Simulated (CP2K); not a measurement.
# Near-edge X-ray absorption of acetic acid by TDDFT, part 3 of 3

Aim: the absorption lines of gas-phase acetic acid (C K and O K edges), atom by atom, and how they depend on functional, basis and the core-level correction.

CP2K 2026.2; core excitations of acetic acid by linear-response TDDFT with core-valence separation.

So far. Step 8 (Another functional, O K edge): Against PBEh(45%) in aug-cc-pVDZ, the leading lines move by +6.51 eV (O3, to 537.39) and +5.71 eV (O4, to 533.17); the strength of O3's goes from 0.0157 to 0.0193. The next line of O3 over the strength cut lies 0.07 eV higher, against 0.48. Step 9 (Another basis, C K edge): Against PBEh(45%) in aug-cc-pVDZ, the leading line moves by +0.10 eV, to 283.63 eV. For C1 the rule picks another line of the list in the two runs, so no shift is given.

### 10. GW2X on another functional, O K edge

Level of this step: core excitations by linear-response TDDFT with core-valence separation, all-electron GAPW, PBEh(60%), GW2X correction of the core level (CP2K).

Changed: functional from PBEh(45%) to PBEh(60%) and GW2X switched on. The orbitals of the earlier run with this functional and basis are copied in, so most of the SCF is skipped.

The input, run.inp:

```
&GLOBAL
  PROJECT mol
  RUN_TYPE ENERGY
  PRINT_LEVEL LOW
&END GLOBAL
&FORCE_EVAL
  &DFT
    BASIS_SET_FILE_NAME EMSL_BASIS_SETS
    POTENTIAL_FILE_NAME POTENTIAL
    AUTO_BASIS RI_XAS MEDIUM
    CHARGE 0
    &MGRID
      CUTOFF 300
      REL_CUTOFF 50
      NGRIDS 5
    &END MGRID
    &QS
      METHOD GAPW
    &END QS
    &POISSON
      PERIODIC NONE
      PSOLVER WAVELET
    &END POISSON
    &SCF
      SCF_GUESS RESTART
      EPS_SCF 1.0E-07
      MAX_SCF 60
    &END SCF
    &XC
      &XC_FUNCTIONAL
        &HYB_GGA_XC_PBEH
          _BETA 0.60
        &END HYB_GGA_XC_PBEH
      &END XC_FUNCTIONAL
      &HF
        FRACTION 0.6
        &MEMORY
          MAX_MEMORY 3000
        &END MEMORY
      &END HF
    &END XC
    &XAS_TDP
      &DONOR_STATES
        DEFINE_EXCITED BY_INDEX
        ATOM_LIST 3 4
        STATE_TYPES 1s 1s
        N_SEARCH 4
        LOCALIZE
      &END DONOR_STATES
      TAMM_DANCOFF T
      N_EXCITED 30
      GRID O 150 200
      &KERNEL
        RI_REGION 3
        &XC_FUNCTIONAL
          &HYB_GGA_XC_PBEH
            _BETA 0.60
          &END HYB_GGA_XC_PBEH
        &END XC_FUNCTIONAL
        &EXACT_EXCHANGE
          FRACTION 0.6
        &END EXACT_EXCHANGE
      &END KERNEL
      &GW2X
      &END GW2X
    &END XAS_TDP
    &LOCALIZE
    &END LOCALIZE
  &END DFT
  &SUBSYS
    &CELL
      ABC 12 12 12
      PERIODIC NONE
    &END CELL
    &TOPOLOGY
      &CENTER_COORDINATES
      &END CENTER_COORDINATES
    &END TOPOLOGY
    &COORD
      C    -0.958722   -0.145722    0.014423
      C     0.463539    0.299194   -0.191133
      O     1.344345   -0.471656    0.530425
      O     0.838647    1.219222   -0.897447
      H    -1.629945    0.498907   -0.558473
      H    -1.075908   -1.189695   -0.305430
      H    -1.212758   -0.103379    1.081632
      H     2.230801   -0.106872    0.326004
    &END COORD
    &KIND C
      BASIS_SET aug-cc-pVDZ
      POTENTIAL ALL
    &END KIND
    &KIND O
      BASIS_SET aug-cc-pVDZ
      POTENTIAL ALL
    &END KIND
    &KIND H
      BASIS_SET aug-cc-pVDZ
      POTENTIAL ALL
    &END KIND
  &END SUBSYS
&END FORCE_EVAL
```

The run is started by

```sh
$ OMP_NUM_THREADS=2 cp2k.psmp -i run.inp -o run.out
```

Numbers of over 12 decimals in the logs are rounded to 6 here.

Log:

```text
 [... SCF ...]
 Total energy:                                              -228.886246
 [...]
  # Start of calculations for donor state of type 1s for atom   3 of kind O
    The following localized MO(s) have been associated with the donor state(s)
    based on the overlap with the components of a minimal STO basis:
                                             Spin   MO index     overlap(sum)
                                                1          1          0.99721
[...]
4                        0.000087
      Final GW2X shift for this donor MO (eV):  -2.341842
    Calculations done:
    First singlet XAS excitation energy (eV):                530.829558
    Ionization potentials for XPS (GW2X):                    538.068160
  !===========================================================================!
  !     End of TDDFPT driven X-rays absorption spectroscopy calculations      !
  !===========================================================================!
 ENERGY| Total FORCE_EVAL ( QS ) energy [hartree]           -227.840515
```

Run time: 14 s. Hardware: 2 threads of Arm Neoverse V2, shared host; peak memory 1.2 GiB; 23 s of CPU time.

The closing ENERGY line (-227.841 Ha) differs from the SCF total energy (-228.886 Ha); it is printed after the GW2X step and isn't used here.

Against PBEh(45%) in aug-cc-pVDZ, the leading lines move by +4.51 eV (O3, to 535.39) and +3.37 eV (O4, to 530.83). The next line of O3 over the strength cut lies 0.06 eV higher, against 0.48.

```csv
atom,GW2X shift (eV),core ionisation energy (eV),leading line (eV),term value (eV)
O3,-2.00,539.93,535.39,4.54
O4,-2.34,538.07,530.83,7.24
```

### 11. Full TDDFT, C K edge

Changed: the Tamm–Dancoff approximation dropped. The orbitals of the earlier run with this functional and basis are copied in, so most of the SCF is skipped.

The input, run.inp:

```
&GLOBAL
  PROJECT mol
  RUN_TYPE ENERGY
  PRINT_LEVEL LOW
&END GLOBAL
&FORCE_EVAL
  &DFT
    BASIS_SET_FILE_NAME EMSL_BASIS_SETS
    POTENTIAL_FILE_NAME POTENTIAL
    AUTO_BASIS RI_XAS MEDIUM
    CHARGE 0
    &MGRID
      CUTOFF 300
      REL_CUTOFF 50
      NGRIDS 5
    &END MGRID
    &QS
      METHOD GAPW
    &END QS
    &POISSON
      PERIODIC NONE
      PSOLVER WAVELET
    &END POISSON
    &SCF
      SCF_GUESS RESTART
      EPS_SCF 1.0E-07
      MAX_SCF 60
    &END SCF
    &XC
      &XC_FUNCTIONAL
        &HYB_GGA_XC_PBEH
          _BETA 0.45
        &END HYB_GGA_XC_PBEH
      &END XC_FUNCTIONAL
      &HF
        FRACTION 0.45
        &MEMORY
          MAX_MEMORY 3000
        &END MEMORY
      &END HF
    &END XC
    &XAS_TDP
      &DONOR_STATES
        DEFINE_EXCITED BY_INDEX
        ATOM_LIST 1 2
        STATE_TYPES 1s 1s
        N_SEARCH 4
        LOCALIZE
      &END DONOR_STATES
      TAMM_DANCOFF F
      N_EXCITED 30
      GRID C 150 200
      &KERNEL
        RI_REGION 3
        &XC_FUNCTIONAL
          &HYB_GGA_XC_PBEH
            _BETA 0.45
          &END HYB_GGA_XC_PBEH
        &END XC_FUNCTIONAL
        &EXACT_EXCHANGE
          FRACTION 0.45
        &END EXACT_EXCHANGE
      &END KERNEL
    &END XAS_TDP
    &LOCALIZE
    &END LOCALIZE
  &END DFT
  &SUBSYS
    &CELL
      ABC 12 12 12
      PERIODIC NONE
    &END CELL
    &TOPOLOGY
      &CENTER_COORDINATES
      &END CENTER_COORDINATES
    &END TOPOLOGY
    &COORD
      C    -0.958722   -0.145722    0.014423
      C     0.463539    0.299194   -0.191133
      O     1.344345   -0.471656    0.530425
      O     0.838647    1.219222   -0.897447
      H    -1.629945    0.498907   -0.558473
      H    -1.075908   -1.189695   -0.305430
      H    -1.212758   -0.103379    1.081632
      H     2.230801   -0.106872    0.326004
    &END COORD
    &KIND C
      BASIS_SET aug-cc-pVDZ
      POTENTIAL ALL
    &END KIND
    &KIND O
      BASIS_SET aug-cc-pVDZ
      POTENTIAL ALL
    &END KIND
    &KIND H
      BASIS_SET aug-cc-pVDZ
      POTENTIAL ALL
    &END KIND
  &END SUBSYS
&END FORCE_EVAL
```

Log:

```text
 [... SCF ...]
 Total energy:                                              -228.878188
 [...]
  # Start of calculations for donor state of type 1s for atom   1 of kind C
    The following localized MO(s) have been associated with the donor state(s)
    based on the overlap with the components of a minimal STO basis:
                                             Spin   MO index     overlap(sum)
                                                1          4          0.99193
[...]
Mulliken population analysis retricted to the associated MO(s) yields:
                                                  Spin  MO index     charge
                                                     1         3      0.998
    Calculations done:
    First singlet XAS excitation energy (eV):                283.529757
  !===========================================================================!
  !     End of TDDFPT driven X-rays absorption spectroscopy calculations      !
  !===========================================================================!
 ENERGY| Total FORCE_EVAL ( QS ) energy [hartree]           -228.878188
```

It took 14 s on 2 threads; peak memory 1.2 GiB.

Against PBEh(45%) in aug-cc-pVDZ, the leading lines stay where they were.

### 12. The C K edge level by level

```csv
level,exact exchange (%),C1 (eV),C2 (eV)
PBE,0,269.85,272.08
PBEh(45%),45,285.12*,283.53
PBEh(45%) + GW2X,45,291.71*,290.45
```

Leading lines; a star marks one with a weaker line over the strength cut below it.

### 13. The O K edge level by level

```csv
level,exact exchange (%),O3 (eV),O4 (eV)
PBEh(45%),45,530.88,527.46
PBEh(60%),60,537.39,533.17
PBEh(45%) + GW2X,45,536.21,532.45
PBEh(60%) + GW2X,60,535.39,530.83
```

Leading lines.

### 14. Results

| Item | Value |
| --- | --- |
| C 1s ionisation energy, PBEh(45%) + GW2X | C1 293.02 and C2 296.96 eV |
| O 1s ionisation energy, PBEh(45%) + GW2X | O3 539.82 and O4 537.98 eV |
| C K edge, leading lines, PBEh(45%) + GW2X | C1 291.71 eV and C2 290.45 eV |
| O K edge, leading lines, PBEh(45%) + GW2X | O3 536.21 eV and O4 532.45 eV |

At PBEh(45%) + GW2X the leading lines run from C2 (bonded to C and 2 O) to C1 (bonded to C and 3 H) over 1.26 eV. With GW2X the ionisation energy of O3 follows the functional less (539.82 and 539.93 eV) than the term value does (3.61 and 4.54 eV). At the O K edge the leading line of O3 moves from 530.9 eV (PBEh(45%)) to 537.4 eV (PBEh(60%)); with GW2X it lies at 536.2 eV (PBEh(45%)) and 535.4 eV (PBEh(60%)). At PBEh(45%) + GW2X the leading lines run from O4 (bonded to C) to O3 (bonded to C and H) over 3.76 eV. Lines are vertical, at one geometry, with no vibrational structure. GW2X ionisation energies and lines can be off by 1 to 2 eV either way, and a good line position may hide errors that cancel. These values hold no scalar relativity, about 0.1 eV for C 1s. Rydberg lines, and the discretised continuum above threshold, depend on the basis and the box.

[Banner, clock and machine lines of the logs are left out without a mark of their own.]

[Logs are printed without paths, hosts, clocks, repeated set-up lines and the standing remarks that a program may print on its own settings, such as how far it seeks lower states.]

[Hosts, paths, dates, database ids (printed as entryN), source tags and the programs' standing remarks are cut or masked in the printed files.]
